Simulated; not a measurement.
# 2H-WSSe bilayer (AA) in a perpendicular field, part 2 of 3

What dipole does a perpendicular field induce in the 2H-WSSe bilayer (AA), and does the gap follow? A positive field points along +c.

Plane-wave DFT, PBE-D3(BJ), built-in PAW (set soft_1); PAW set soft_1 (the session's first sound run).

So far. Step 2 (Relaxing the slab): The lattice constant a goes from 3.250 to 3.219 Å.

## Step 3: Atoms held, field 0

A sawtooth potential applies the field, turning back in the middle of the vacuum. With the dipole correction the typed value is the field outside the slab. The induced dipole is small, so the SCF threshold is tight.

The cell differs from the one that the last finished run ended in (c 51.560 → 28.097 Å).

input.yaml

```yaml
crystal:
  lattice:
    - [3.218599314, 0.0, 0.0]
    - [-1.609299657, 2.7873887705, 0.0]
    - [0.0, 0.0, 28.0973920595]
  atoms:
    - { symbol: Se, position: [0.3333333333, 0.6666666667, 0.3203144257] }
    - { symbol: W, position: [0.0, 0.0, 0.3814979486] }
    - { symbol: S, position: [0.3333333333, 0.6666666667, 0.4363509202] }
    - { symbol: Se, position: [0.3333333333, 0.6666666667, 0.5635912833] }
    - { symbol: W, position: [0.0, 0.0, 0.6247475673] }
    - { symbol: S, position: [0.3333333333, 0.6666666667, 0.6796855743] }
kpoints:
  mp_grid: { grid: [18, 18, 1] }
  band_path:
    path: [[0, 0, 0], [0.5, 0, 0], [0.33333333, 0.33333333, 0], [0, 0, 0]]
    npoints: 16
hamiltonian:
  xc: pbe
  dispersion: d3bj
  pseudopotentials: { kind: paw, paw: { folder: soft_1 } }
scf:
  occupations: { method: fermi_dirac, width: 0.02585 }
  convergence: { dr2_threshold: 1.0e-10 }
efield:
  axis: 3
  dipole_correction: true
  ramp_position: 0.97
  ramp_width: 0.06
  amplitude: 0
output:
  dos: { projected: true, e_range: [-6, 5] }
  bader: true
  write_potential: true
  write_density: true
  volumetric_format: npy
  elf: true
```

Started as:

```bash
dft run input.yaml --threads 4 --pin off --max-ram 6144MiB --backend cpu --events-out ev --progress --plain --runs-dir out
```

Numbers of over 12 decimals in the logs are rounded to 6 here.

Log:

```text
[...]
Crystal: 6 atoms, lattice volume = 252.075 Å³
Basis set: ecut = 420 eV, 5001 PW (Γ)
Bands: 44, of which v1, the nominal top of the filled ones, is band 36 counted from 1 (35 counted from 0)
Symmetry: 6 space group operations
[...]
k-points: 37 of 324 (time reversal used)
[...]
SCF iter   1: F=—  HF=-33521.151758 eV  |F-HF|=—  |Δ(HF+E_count)|=         —  Δρ=2.75e-2  dr2=2.87e0  ethr=3.10e-3  p=0.000 e·Å  D=1.32e-6 V/Å  ΔV_dip=-0.00 eV  dr2_dipole=2.62e-1  V_vac-E_F(+/−)=5.65/5.65 eV  ⟨swp⟩=11.8  Hψ=8294  notcnv=0
efield: sawtooth ramp at fractional position 0.9700 (set: `efield.ramp_position`, or a place that a band, a saddle search or an elastic batch's reference lends), width 0.0600; the density the first Hamiltonian is built on has a dipole p = 0.000 e·Å; the dipole correction subtracts the counter field D = 1.32e-6 V/Å, which shifts the + side's vacuum level by -0.00 eV against the − side's; the planar-averaged density in the ramp window peaks in size at 1.1e-5 e/Å³
[...]
SCF iter   2: F=—  HF=-33520.556801 eV  |F-HF|=—  |Δ(HF+E_count)|=   5.95e-1  Δρ=1.35e-2  dr2=9.01e-1  ethr=3.10e-3  p=-0.123 e·Å  D=-8.81e-2 V/Å  ΔV_dip=2.48 eV  dr2_dipole=1.70e-1  V_vac-E_F(+/−)=6.51/4.04 eV  ⟨swp⟩=3.0  Hψ=2824  notcnv=0  defer=63
[...]
SCF iter  16: F=-33520.386830 eV  HF=-33520.386830 eV  |F-HF|=1.46e-10  |Δ(HF+E_count)|=  8.00e-11  Δρ=4.42e-8  dr2=8.51e-12  ethr=1.00e-12  p=-0.070 e·Å  D=-5.04e-2 V/Å  ΔV_dip=1.42 eV  dr2_dipole=2.04e-13  V_vac-E_F(+/−)=5.23/3.82 eV  ⟨swp⟩=11.6  Hψ=5594  notcnv=0
SCF 1 converged in 16 iterations: F = -33520.386830 eV  dr2 = 8.51e-12
[...]
NSCF: frozen V_eff on 49 k-points
efield: sawtooth ramp at fractional position 0.9700 (kept from the solve that this one continues, or follows in the run), width 0.0600; the density the first Hamiltonian is built on has a dipole p = -0.070 e·Å; the dipole correction subtracts the counter field D = -5.04e-2 V/Å, which shifts the + side's vacuum level by +1.42 eV against the − side's; the planar-averaged density in the ramp window peaks in size at 1.1e-5 e/Å³
[...]
SCF converged after 16 iterations
Free energy (F): -33520.386830 eV
[...]
Internal energy: -33520.386830 eV  (E = F + TS)
E sigma→0 (E₀):  -33520.386830 eV
Fermi energy:    3.196221 eV
Dipole field:    D = -0.050432 V/Å  (p = -0.070254 e·Å, saw-weighted, corrected)
Work function:   Φ+ = 5.2335 eV   Φ− = 3.8165 eV
Levels:          The Fermi level and band energies are counted from a zero that moves with the ramp; work functions are not
[...]
--- Band table (eV; the first three rows and the last of 37) ---
  k-point 0: bands = [... 32 lower, 1.4578, 1.4578, 1.9150, 2.6063, 4.9626, 4.9626, 5.2103, 5.2103, ... 4 higher]
  k-point 1: bands = [... 32 lower, 1.3847, 1.4097, 1.9328, 2.5802, 4.8919, 4.9977, 5.0155, 5.1905, ... 4 higher]
  k-point 2: bands = [... 32 lower, 1.2055, 1.3048, 1.9055, 2.4838, 4.5507, 4.7871, 4.9450, 5.3079, ... 4 higher]
  k-point 36: bands = [... 32 lower, -0.4282, 0.3444, 1.9843, 2.6639, 3.8086, 4.4923, 5.0000, 5.7468, ... 4 higher]
--- Bader charges: 6 sites ---
  site symbol  charge [e]  shift [e]
     0     Se     -0.5289     0.0055
     1      W      1.2284     0.0119
     2      S     -0.7044     0.0064
     3     Se     -0.5243     0.0055
     4      W      1.2283     0.0119
     5      S     -0.6992     0.0064
  estimated error of the sums over rays = 4.3e-4 e
```

Wall time 59 s (4 threads of Intel Xeon Platinum 8259CL at 2.50GHz (Skylake/Cascade Lake), shared host); peak memory 0.89 GiB; 3.8 min of CPU time.

The column dr2 measures how far the density is from self-consistency, as an energy; F and HF (Harris–Foulkes) agree once it is small.

Numbers from this step:

- gap on the k-mesh: 1.094 eV
- dipole along the normal: -0.07025 e·Å
- gap along the path: 1.094 eV
- smallest direct gap along the path: 1.145 eV
- step between the vacuum levels: 1.417 eV
- ionisation energy, upper face: 5.766 eV
- electron affinity, upper face: 4.672 eV
- ionisation energy, lower face: 4.349 eV
- gap, the smaller of path and mesh: 1.094 eV

Running mean over a fixed 2.8 Å (it still follows the layers) of the planar mean; the ramp of the sawtooth is left out. Electron's electrostatic potential energy less the Fermi level against z:

z (Å), electron's electrostatic potential energy less the Fermi level (eV) and a bar from the least value:
```
        4        3.8 ###########################
        5        3.8 ###########################
        6        3.8 ###########################
        7        2.7 #########################
        8       -0.4 ####################
        9       -4.7 ###########
       10       -9.5 ###
       11      -10.8 
       12       -8.1 #####
       13       -2.2 ################
       14        1.2 ######################
       15       -0.4 ###################
       16       -5.1 ###########
       17       -9.0 ###
       18      -10.2 #
       19       -6.2 #########
       20       -0.6 ###################
       21        4.1 ############################
       22        5.2 ##############################
       23        5.2 ##############################
       24        5.2 ##############################
       25        5.2 ##############################
```

The density of states has structure finer than the step of the table below, so its rows give means over 0.2 eV, whole bins alone (the curve runs from -6 to 2.35 eV). Peaks (eV: height): -4.79: 10.5, -4.57: 8.59, -1.86: 8.65, 1.44: 9.31, 2.11: 8.75, 2.22: 8.84, 2.30: 9.21.

Density of states against energy, zero at the Fermi level of the run, which the smearing sets inside the gap; means over each step:

```tsv
energy (eV)	density of states (states/eV a cell)
-5.8	4.34
-5.6	4.00
-5.4	5.21
-5.2	1.98
-5.0	2.95
-4.8	7.74
-4.6	5.67
-4.4	4.16
-4.2	3.20
-4.0	4.92
-3.8	6.15
-3.6	4.13
-3.4	5.24
-3.2	5.04
-3.0	5.01
-2.8	5.00
-2.6	5.27
-2.4	5.29
-2.2	4.60
-2.0	4.18
-1.8	5.11
-1.6	2.83
-1.4	3.19
-1.2	3.95
-1.0	2.10
-0.8	1.40
-0.6	0.719
-0.4	0
-0.2	0
0.0	0
0.2	0
0.4	0
0.6	1.07
0.8	2.88
1.0	2.59
1.2	2.10
1.4	7.64
1.6	5.50
1.8	6.35
2.0	6.37
2.2	7.19
```

Projected DOS per atom over height of the atomic layer and energy from the Fermi level. Layers: Se W S Se W S from below.

Values in states/eV, 22 rows by 6 columns, each cell a mean:
```
0.41 1.38 0.50 0.70 2.83 0.73
0.50 2.43 0.69 0.45 1.52 0.28
0.73 2.72 0.59 0.45 1.12 0.20
0.47 1.44 0.22 0.03 0.06 0.01
0.41 0.93 0.19 0.02 0.05 0.01
0.00 0.00 0.00 0.00 0.00 0.00
0.00 0.00 0.00 0.00 0.00 0.00
0.00 0.01 0.01 0.03 0.21 0.05
0.00 0.01 0.01 0.20 1.10 0.29
0.05 0.45 0.16 0.50 1.68 0.69
0.29 1.26 0.43 0.44 0.49 0.34
0.34 1.30 0.49 1.16 0.89 0.60
0.70 0.63 0.43 1.35 0.79 1.06
1.18 0.93 0.55 0.85 0.47 0.74
1.24 0.69 0.97 0.49 0.88 0.82
0.92 0.61 0.90 0.56 0.89 0.81
0.49 0.78 0.73 1.00 1.02 1.36
0.59 0.97 0.87 0.38 0.39 0.44
0.98 0.90 1.22 0.99 1.12 1.31
0.38 0.38 0.40 0.65 0.55 0.64
1.01 1.14 1.39 0.44 0.30 0.36
0.66 0.55 0.62 0.89 1.00 1.01
```
Columns: height of the atomic layer (Å) from 9 to 19.1 (not evenly spaced); rows upwards: energy from the Fermi level (eV) from -5.96 to 2.32.

Electronic bands along the path, in eV, zero at the Fermi level of the run, which the smearing sets inside the gap:

```tsv
point	band 33	band 34	band 35	band 36	band 37	band 38	band 39	band 40
Γ	-1.74	-1.74	-1.28	-0.59	1.77	1.77	2.01	2.01
halfway	-2.35	-2.07	-1.92	-1.37	0.81	1.34	1.48	2.02
M	-2.16	-2.10	-1.48	-1.44	1.55	1.82	2.23	2.42
halfway	-3.21	-2.67	-1.57	-0.89	1.22	1.89	2.12	2.38
K	-3.62	-2.85	-1.21	-0.53	0.61	1.30	1.80	2.55
halfway	-2.58	-2.08	-1.77	-1.24	0.56	1.24	1.43	1.80
Γ	-1.74	-1.74	-1.28	-0.59	1.77	1.77	2.01	2.01
```

ELF in the ca plane at fractional y = 0.667, with atoms of Se and S within 0.2 Å of it. It is the smooth field of the valence electrons, not physical close to the nuclei.

Ten even steps from '0' (0.00) to '9' (0.93), each cell a mean:
```
00000000000000000123332233123321000012333223
00000000000000000112331233122211000012232123
00000000000000024567764222357765300356776422
00000000000001368887677422587799611688777632
00000000000002579984256423662279811798325642
00000000000002579983146423661179812797325642
00000000000001368987677422687799711698667642
00000000000000125777775322368876300467777522
```
Columns run along c (16.0 Å, from fractional 0.07 to 0.64 of the cell), rows up along a (3.2 Å). Atoms in or near the plane, at fractional coordinates: Se at (0.32, 0.33), S at (0.44, 0.33), Se at (0.56, 0.33).

Electrostatic potential energy in the ca plane at fractional y = 0.667, with atoms of Se and S within 0.2 Å of it. With pseudopotentials it is smooth inside the atoms' cores, unlike the true potential.

Values in eV, 5 rows by 16 columns, each cell a mean:
```
  8   8   8   7   7   7   6   3  -8 -10   4   6   7   6   3 -10
  8   8   8   7   7   7   3  -3  -4  -5  -1   5   7   2  -3  -5
  8   8   8   7   7   7  -6  -7  -3  -3 -25  -5   6  -7  -8   0
  8   8   8   7   7   7  -6  -1  -4  -5 -26  -9   6  -6  -3  -1
  8   8   8   7   7   7  -1 -10  -3  -3 -11   2   7  -3  -9  -2
```
Columns run along c (16.0 Å, from fractional 0.07 to 0.64 of the cell; values clipped at the 3rd and 97th percentile), rows up along a (3.2 Å). Atoms in or near the plane, at fractional coordinates: Se at (0.32, 0.33), S at (0.44, 0.33), Se at (0.56, 0.33).

Valence density in the ca plane at fractional y = 0.667, with atoms of Se and S within 0.2 Å of it. It is the smooth field of the valence electrons, not physical close to the nuclei.

Values in e/Å³, 5 rows by 16 columns, each cell a mean:
```
 0  0  0  0  0  0  0  1  0  0  0  0  0  0  1  0
 0  0  0  0  0  0  0  0  0  0  0  0  0  0  0  0
 0  0  0  0  0  8  1  0  1  1  0  0  8  1  0  1
 0  0  0  0  0 17  2  0  1  1  0  0 18  1  0  1
 0  0  0  0  0  1  1  0  1  1  0  0  1  0  0  1
```
Columns run along c (16.0 Å, from fractional 0.12 to 0.69 of the cell), rows up along a (3.2 Å). Atoms in or near the plane, at fractional coordinates: Se at (0.32, 0.33), S at (0.44, 0.33), Se at (0.56, 0.33), S at (0.68, 0.33).

The gap is 1.09 eV, with the valence edge 5.77 eV and the conduction edge 4.67 eV under the upper vacuum level. Spin-orbit coupling, left out in this run, matters for the bands of elements this heavy.

## Step 4: Atoms held, field 0.05 V/Å

input.yaml, as its differences from that of step 3:

```diff
@@ -29,6 +29,4 @@
   ramp_width: 0.06
-  amplitude: 0
+  amplitude: 0.05
 output:
-  dos: { projected: true, e_range: [-6, 5] }
-  bader: true
   write_potential: true
@@ -36,2 +34 @@
   volumetric_format: npy
-  elf: true
```

Log:

```text
[...]
Crystal: 6 atoms, lattice volume = 252.075 Å³
Basis set: ecut = 420 eV, 5001 PW (Γ)
Bands: 44, of which v1, the nominal top of the filled ones, is band 36 counted from 1 (35 counted from 0)
Symmetry: 6 space group operations
[...]
k-points: 37 of 324 (time reversal used)
[...]
k-point 0: bands = [... 32 lower, 1.4896, 1.4896, 1.8934, 2.6351, 4.9277, 4.9277, 5.1712, 5.1712, ... 4 higher]
  k-point 1: bands = [... 32 lower, 1.4164, 1.4344, 1.9155, 2.6096, 4.8569, 4.9581, 4.9811, 5.1509, ... 4 higher]
  k-point 2: bands = [... 32 lower, 1.2368, 1.3199, 1.8913, 2.5151, 4.5108, 4.7560, 4.9087, 5.3099, ... 4 higher]
  k-point 36: bands = [... 32 lower, -0.4555, 0.3723, 1.9470, 2.6956, 3.7716, 4.5245, 4.9661, 5.7410, ... 4 higher]
[key lines of the parts left out:]
SCF converged after 16 iterations
Free energy (F): -33520.383988 eV
Fermi energy:    3.193950 eV
Dipole field:    D = -0.031178 V/Å  (p = -0.043433 e·Å, saw-weighted, corrected)
```

Run time: 29 s. Hardware: 4 threads; peak memory 0.86 GiB.

The dipole is -0.0434 e·Å, 0.0268 e·Å from its value without field, and the gap 1.026 eV.

## Step 5: Single point, field -0.05 V/Å

input.yaml, as its differences from that of step 4:

```diff
@@ -29,3 +29,3 @@
   ramp_width: 0.06
-  amplitude: 0.05
+  amplitude: -0.05
 output:
```

Log:

```text
[...]
Crystal: 6 atoms, lattice volume = 252.075 Å³
Basis set: ecut = 420 eV, 5001 PW (Γ)
Bands: 44, of which v1, the nominal top of the filled ones, is band 36 counted from 1 (35 counted from 0)
Symmetry: 6 space group operations
[...]
k-points: 37 of 324 (time reversal used)
[...]
k-point 0: bands = [... 32 lower, 1.4257, 1.4257, 1.9357, 2.5785, 4.9974, 4.9974, 5.2494, 5.2494, ... 4 higher]
  k-point 1: bands = [... 32 lower, 1.3527, 1.3836, 1.9501, 2.5517, 4.9266, 5.0373, 5.0499, 5.2302, ... 4 higher]
  k-point 2: bands = [... 32 lower, 1.1739, 1.2879, 1.9207, 2.4532, 4.5901, 4.8175, 4.9812, 5.2815, ... 4 higher]
  k-point 36: bands = [... 32 lower, -0.4009, 0.3171, 2.0216, 2.6319, 3.8455, 4.4597, 5.0333, 5.7183, ... 4 higher]
[key lines of the parts left out:]
SCF converged after 16 iterations
Free energy (F): -33520.391013 eV
Fermi energy:    3.198086 eV
Dipole field:    D = -0.069671 V/Å  (p = -0.097056 e·Å, saw-weighted, corrected)
```

The job ended after 29 s (4 threads; peak memory 0.86 GiB).

The dipole is -0.0971 e·Å, -0.0268 e·Å from its value without field, and the gap 1.161 eV.

## Step 6: Single point, field 0.1 V/Å

input.yaml, as its differences from that of step 5:

```diff
@@ -27,5 +27,5 @@
   dipole_correction: true
-  ramp_position: 0.97
-  ramp_width: 0.06
-  amplitude: -0.05
+  ramp_position: 0.9555
+  ramp_width: 0.0836
+  amplitude: 0.1
 output:
```

Log:

```text
[...]
Crystal: 6 atoms, lattice volume = 252.075 Å³
Basis set: ecut = 420 eV, 5001 PW (Γ)
Bands: 44, of which v1, the nominal top of the filled ones, is band 36 counted from 1 (35 counted from 0)
Symmetry: 6 space group operations
[...]
k-points: 37 of 324 (time reversal used)
[...]
k-point 0: bands = [... 32 lower, 1.5295, 1.5295, 1.8796, 2.6732, 4.9012, 4.9012, 5.1405, 5.1405, ... 4 higher]
  k-point 1: bands = [... 32 lower, 1.4562, 1.4661, 1.9073, 2.6483, 4.8301, 4.9270, 4.9552, 5.1198, ... 4 higher]
  k-point 2: bands = [... 32 lower, 1.2763, 1.3413, 1.8871, 2.5552, 4.4789, 4.7328, 4.8808, 5.2809, ... 4 higher]
  k-point 36: bands = [... 32 lower, -0.4741, 0.4091, 1.9181, 2.7354, 3.7431, 4.5649, 4.9401, 5.7144, ... 4 higher]
[key lines of the parts left out:]
SCF converged after 16 iterations
Free energy (F): -33520.382487 eV
Fermi energy:    3.199790 eV
Dipole field:    D = -0.011909 V/Å  (p = -0.016591 e·Å, saw-weighted, corrected)
```

Run time: 30 s. Hardware: 4 threads; peak memory 0.86 GiB; 1.9 min of CPU time.

The dipole is -0.0166 e·Å, 0.0537 e·Å from its value without field, and the gap 0.959 eV.

## Step 7: Atoms held, field 0.2 V/Å

input.yaml, as its differences from that of step 6:

```diff
@@ -29,3 +29,3 @@
   ramp_width: 0.0836
-  amplitude: 0.1
+  amplitude: 0.2
 output:
```

Log:

```text
[...]
Crystal: 6 atoms, lattice volume = 252.075 Å³
Basis set: ecut = 420 eV, 5001 PW (Γ)
Bands: 44, of which v1, the nominal top of the filled ones, is band 36 counted from 1 (35 counted from 0)
Symmetry: 6 space group operations
[...]
k-points: 37 of 324 (time reversal used)
[...]
k-point 0: bands = [... 32 lower, 1.5958, 1.5958, 1.8388, 2.7382, 4.8359, 4.8359, 5.0671, 5.0671, ... 4 higher]
  k-point 1: bands = [... 32 lower, 1.5107, 1.5222, 1.8831, 2.7143, 4.7636, 4.8522, 4.8910, 5.0453, ... 4 higher]
  k-point 2: bands = [... 32 lower, 1.3416, 1.3641, 1.8726, 2.6237, 4.4018, 4.6730, 4.8127, 5.2106, ... 4 higher]
  k-point 36: bands = [... 32 lower, -0.4988, 0.4709, 1.8481, 2.8015, 3.6739, 4.6321, 4.8747, 5.6478, ... 4 higher]
[key lines of the parts left out:]
SCF converged after 16 iterations
Free energy (F): -33520.383515 eV
Fermi energy:    3.198120 eV
Dipole field:    D = 0.026690 V/Å  (p = 0.037180 e·Å, saw-weighted, corrected)
```

It took 31 s on 4 threads; peak memory 0.86 GiB; 2 min of CPU time.

The dipole is 0.0372 e·Å, 0.107 e·Å from its value without field, and the gap 0.823 eV.

## Step 8: Single point, field 0.3 V/Å

input.yaml, as its differences from that of step 7:

```diff
@@ -27,6 +27,8 @@
   dipole_correction: true
-  ramp_position: 0.9555
-  ramp_width: 0.0836
-  amplitude: 0.2
+  ramp_position: 0.953
+  ramp_width: 0.0887
+  amplitude: 0.3
 output:
+  dos: { projected: true, e_range: [-6, 5] }
+  bader: true
   write_potential: true
@@ -34 +36,2 @@
   volumetric_format: npy
+  elf: true
```

Log:

```text
[...]
Crystal: 6 atoms, lattice volume = 252.075 Å³
Basis set: ecut = 420 eV, 5001 PW (Γ)
Bands: 44, of which v1, the nominal top of the filled ones, is band 36 counted from 1 (35 counted from 0)
Symmetry: 6 space group operations
[...]
k-points: 37 of 324 (time reversal used)
[...]
k-point 36: bands = [... 32 lower, -0.4322, 0.5326, 1.7781, 2.8655, 3.6046, 4.6972, 4.8080, 5.5799, ... 4 higher]
--- Bader charges: 6 sites ---
  site symbol  charge [e]  shift [e]
     0     Se     -0.5432     0.0055
     1      W      1.2290     0.0119
     2      S     -0.6948     0.0064
     3     Se     -0.5346     0.0055
     4      W      1.2291     0.0119
     5      S     -0.6855     0.0064
  estimated error of the sums over rays = 4.4e-4 e
[key lines of the parts left out:]
SCF converged after 15 iterations
Free energy (F): -33520.389925 eV
Fermi energy:    3.194873 eV
Dipole field:    D = 0.065382 V/Å  (p = 0.091080 e·Å, saw-weighted, corrected)
```

It took 59 s on 4 threads; peak memory 0.85 GiB.

The dipole is 0.0911 e·Å, 0.161 e·Å from its value without field, and the gap 0.688 eV.

## Step 9: Response, atoms held

This step: plane-wave DFT, PBE-D3(BJ), built-in PAW (set soft_1); response to a field along the normal, atoms held; PAW set soft_1.

The dipoles give the slope, and the difference of two potentials shows where the field is screened.

Numbers from this step:

- equivalent conductor thickness p/(ε₀AE): 10.82 Å
- distance between the outer atoms: 10.10 Å

Dipole of the cell against applied field:

```tsv
applied field (V/Å)	dipole of the cell (e·Å)
-0.050	-0.0971
0.000	-0.0703
0.050	-0.0434
0.100	-0.0166
0.200	0.0372
0.300	0.0911
```

Local field over the applied field, running mean. From the potentials at -0.05 and 0.05 V/Å; running mean over 2.5 Å. The local field over applied field by z:

```tsv
z (Å)	local field over applied field
4.5	0.998
5.0	0.995
5.5	0.985
6.0	0.960
6.5	0.899
7.0	0.782
7.5	0.620
8.0	0.444
8.5	0.271
9.0	0.138
9.5	0.0704
10.0	0.0454
10.5	0.0358
11.0	0.0452
11.5	0.0647
12.0	0.110
12.5	0.209
13.0	0.330
13.5	0.423
14.0	0.453
14.5	0.416
15.0	0.317
15.5	0.192
16.0	0.0964
16.5	0.0546
17.0	0.0411
17.5	0.0379
18.0	0.0537
18.5	0.0837
19.0	0.156
19.5	0.291
20.0	0.462
20.5	0.637
21.0	0.796
21.5	0.909
22.0	0.965
22.5	0.987
23.0	0.996
23.5	0.999
```

Electrons, planar mean, per unit field. Induced electron density against z:

```tsv
z (Å)	induced electron density (e/Å³ per V/Å)
4.5	7.1e-6
5.0	2.2e-5
5.5	6.6e-5
6.0	1.9e-4
6.5	5.1e-4
7.0	0.00127
7.5	0.00270
8.0	0.00355
8.5	0.00146
9.0	8.5e-4
9.5	5.1e-4
10.0	-8.3e-4
10.5	-1.2e-5
11.0	4.2e-4
11.5	8.4e-5
12.0	-8.0e-4
12.5	-8.5e-4
13.0	-0.00294
13.5	-0.00220
14.0	1.4e-4
14.5	0.00236
15.0	0.00278
15.5	8.8e-4
16.0	6.2e-4
16.5	5.5e-5
17.0	-6.8e-4
17.5	9.3e-5
18.0	3.4e-4
18.5	-7.7e-5
19.0	-0.00102
19.5	-0.00156
20.0	-0.00358
20.5	-0.00261
21.0	-0.00118
21.5	-4.5e-4
22.0	-1.6e-4
22.5	-5.5e-5
23.0	-1.8e-5
23.5	-5.9e-6
```

The smaller of the gaps on the path and on the k-mesh, counted as 0 under 0.03 eV. The gap by applied field:

```tsv
applied field (V/Å)	gap (eV)
-0.050	1.16
0.000	1.09
0.050	1.03
0.100	0.959
0.200	0.823
0.300	0.688
```

By hand: between -0.05 and 0.05 V/Å the dipole changes by 0.05362 e·Å, a slope of 0.5362 e·Å²/V. A perfect conductor of thickness t has p = ε₀AEt, so t = 180.95 × 0.5362 / 8.971 = 10.82 Å (e/ε₀ = 180.95 V·Å, A in Å²).

The induced dipole is that of a conductor 10.82 Å thick.

[end of part 2 of 3]

[Logs are printed without paths, hosts, clocks, repeated set-up lines and the standing remarks that a program may print on its own settings, such as how far it seeks lower states.]

[Hosts, paths, dates, database ids (printed as entryN), source tags and the programs' standing remarks are cut or masked in the printed files.]

[Maps of the electrostatic potential energy from the program leave out the sawtooth potential of an applied field or a dipole correction, so their vacuum need not be flat; planar profiles and work functions include it.]

[The density of states shown here was stored with 400 of the rows of the run's finer table, so its peaks can read low, often by over a quarter, or be missed, and its means over a window can be off by a tenth or more.]
